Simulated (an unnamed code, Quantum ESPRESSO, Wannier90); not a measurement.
# Ballistic channels from Wannier functions: straight Ta chain, spacing 2.23 Å, part 2 of 6

Wanted: localised orbitals and the quantum conductance of this wire: straight Ta chain, spacing 2.23 Å.

Quantum ESPRESSO 7.5 and Wannier90 3.1.0; plane-wave DFT, PBE, GBRV ultrasoft pseudopotentials; cross-check by the unnamed code with PAW datasets.

So far. Step 2 (Self-consistent run): The run needed 11 iterations to bring the estimated error under 1e-07 Ry.

### 6. Localisation, bands and conductance, with dis_win_max − E_F = 9.0

Level of this step: maximally localised Wannier functions and ballistic conductance; plane-wave DFT, PBE, GBRV ultrasoft pseudopotentials (Wannier90).

The input, wan_try.win:

```
num_wann = 9
num_bands = 35
num_iter = 200
num_print_cycles = 20
conv_tol = 1e-8
conv_window = 5
guiding_centres = true
dis_num_iter = 1500
dis_conv_tol = 1e-8
dis_win_min = -12.1940
dis_win_max = 7.8060
dis_froz_max = 0.3060
search_shells = 120
fermi_energy = -1.1940

transport = true
transport_mode = bulk
one_dim_axis = z
dist_cutoff = 17.76
dist_cutoff_mode = one_dim
tran_win_min = -4.0
tran_win_max = 2.0
tran_energy_step = 0.02

bands_plot = true
bands_num_points = 96
begin kpoint_path
G 0.0 0.0 0.0 Z 0.0 0.0 0.5
end kpoint_path

begin projections
Ta:s;p;d
end projections

begin unit_cell_cart
ang
  8.0000000000 0.0000000000 0.0000000000
  0.0000000000 8.0000000000 0.0000000000
  0.0000000000 0.0000000000 2.2320000000
end unit_cell_cart

begin atoms_frac
  Ta 0.0000000000 0.0000000000 0.0000000000
end atoms_frac

mp_grid = 1 1 16
begin kpoints
  0.0 0.0 0.0000000000
  0.0 0.0 0.0625000000
  0.0 0.0 0.1250000000
  0.0 0.0 0.1875000000
  0.0 0.0 0.2500000000
  0.0 0.0 0.3125000000
  0.0 0.0 0.3750000000
  0.0 0.0 0.4375000000
  0.0 0.0 0.5000000000
  0.0 0.0 0.5625000000
  0.0 0.0 0.6250000000
  0.0 0.0 0.6875000000
  0.0 0.0 0.7500000000
  0.0 0.0 0.8125000000
  0.0 0.0 0.8750000000
  0.0 0.0 0.9375000000
end kpoints
```

Command:

```console
OMP_NUM_THREADS=1 wannier90.x wan_try > wan_try.run.log
```

The program printed:

```text
+---------------------------------------------------+
             |                                                   |
             |                   WANNIER90                       |
             |                                                   |
             +---------------------------------------------------+
             |                                                   |
             |        Welcome to the Maximally-Localized         |
             |        Generalized Wannier Functions code         |
[...]
|  Wannier90 Developer Group:                       |
             |    Giovanni Pizzi    (EPFL)                       |
             |    Valerio Vitale    (Cambridge)                  |
             |    David Vanderbilt  (Rutgers University)         |
             |    Nicola Marzari    (EPFL)                       |
             |    Ivo Souza         (Universidad del Pais Vasco) |
             |    Arash A. Mostofi  (Imperial College London)    |
             |    Jonathan R. Yates (University of Oxford)       |
[...]
|  For the full list of Wannier90 3.x authors,      |
             |  please check the code documentation and the      |
             |  README on the GitHub page of the code            |
[...]
|  Please cite                                      |
[...]
|  [ref] "Wannier90 as a community code:            |
             |        new features and applications",            |
             |        G. Pizzi et al., J. Phys. Cond. Matt. 32,  |
             |        165902 (2020).                             |
[...]
|  in any publications arising from the use of      |
             |  this code. For the method please cite            |
[...]
|  [ref] "Maximally Localized Generalised Wannier   |
             |         Functions for Composite Energy Bands"     |
             |         N. Marzari and D. Vanderbilt              |
             |         Phys. Rev. B 56 12847 (1997)              |
[...]
|  [ref] "Maximally Localized Wannier Functions     |
             |         for Entangled Energy Bands"               |
             |         I. Souza, N. Marzari and D. Vanderbilt    |
             |         Phys. Rev. B 65 035109 (2001)             |
[...]
| Copyright (c) 1996-2020                           |
             |        The Wannier90 Developer Group and          |
             |        individual contributors                    |
[...]
|      Release: 3.1.0        5th March    2020      |
[...]
| This program is free software; you can            |
[...]
|                        Shell   # Nearest-Neighbours                        |
 |                        -----   --------------------                        |
 |                          1               2                                 |
 |                          5               4                                 |
[...]
| Completeness relation is fully satisfied [Eq. (B1), PRB 56, 12847 (1997)]  |
[...]
|                  b_k Vectors (Ang^-1) and Weights (Ang^2)                  |
 |                  ----------------------------------------                  |
 |            No.         b_k(x)      b_k(y)      b_k(z)        w_b           |
 |            ---        --------------------------------     --------        |
 |             1         0.000000    0.000000    0.175940    16.152458        |
 |             2         0.000000    0.000000   -0.175940    16.152458        |
 |             3         0.785398    0.000000    0.000000     0.810569        |
 |             4         0.000000    0.785398    0.000000     0.810569        |
 |             5         0.000000   -0.785398    0.000000     0.810569        |
 |             6        -0.785398    0.000000    0.000000     0.810569        |
[...]
|                           b_k Directions (Ang^-1)                          |
 |                           -----------------------                          |
 |            No.           x           y           z                         |
 |            ---        --------------------------------                     |
 |             1         0.000000    0.000000    0.175940                     |
 |             2         0.785398    0.000000    0.000000                     |
 |             3         0.000000    0.785398    0.000000                     |
[...]
 *============================================================================*

 Starting a new Wannier90 calculation ...

 Reading overlaps from wan_try.mmn

 Reading projections from wan_try.amn

 *------------------------------- DISENTANGLE --------------------------------*
 +----------------------------------------------------------------------------+
 |                              Energy  Windows                               |
 |                              ---------------                               |
 |                   Outer:  -12.19400  to    7.80600  (eV)                   |
 |                   Inner:  -12.19400  to    0.30600  (eV)                   |
 +----------------------------------------------------------------------------+
 Error at k-point    8 ndimwin  8 num_wann  9
 Exiting.......
 dis_windows: Energy window contains fewer states than number of target WFs
[the rest left out]
[key lines of the parts left out:]
|  Fermi energy (eV)                         :            -1.194             |
```

Hardware: 1 MPI rank of Arm Neoverse V2, shared host.

The input was rejected at the start.

The fault put into the input: an outer window with fewer states than Wannier functions at some k (dis_win_max − E_F = 9.0).

The outer window must hold at least num_wann states at every k: widen it, with enough bands computed to fill it.

[end of part 2 of 6]

[Logs are printed without paths, hosts, clocks, repeated set-up lines and the standing remarks that a program may print on its own settings, such as how far it seeks lower states.]

[Hosts, paths, dates, database ids (printed as entryN), source tags and the programs' standing remarks are cut or masked in the printed files.]

[Maps of the electrostatic potential energy from the unnamed code leave out the sawtooth potential of an applied field or a dipole correction, so their vacuum need not be flat; planar profiles and work functions include it.]
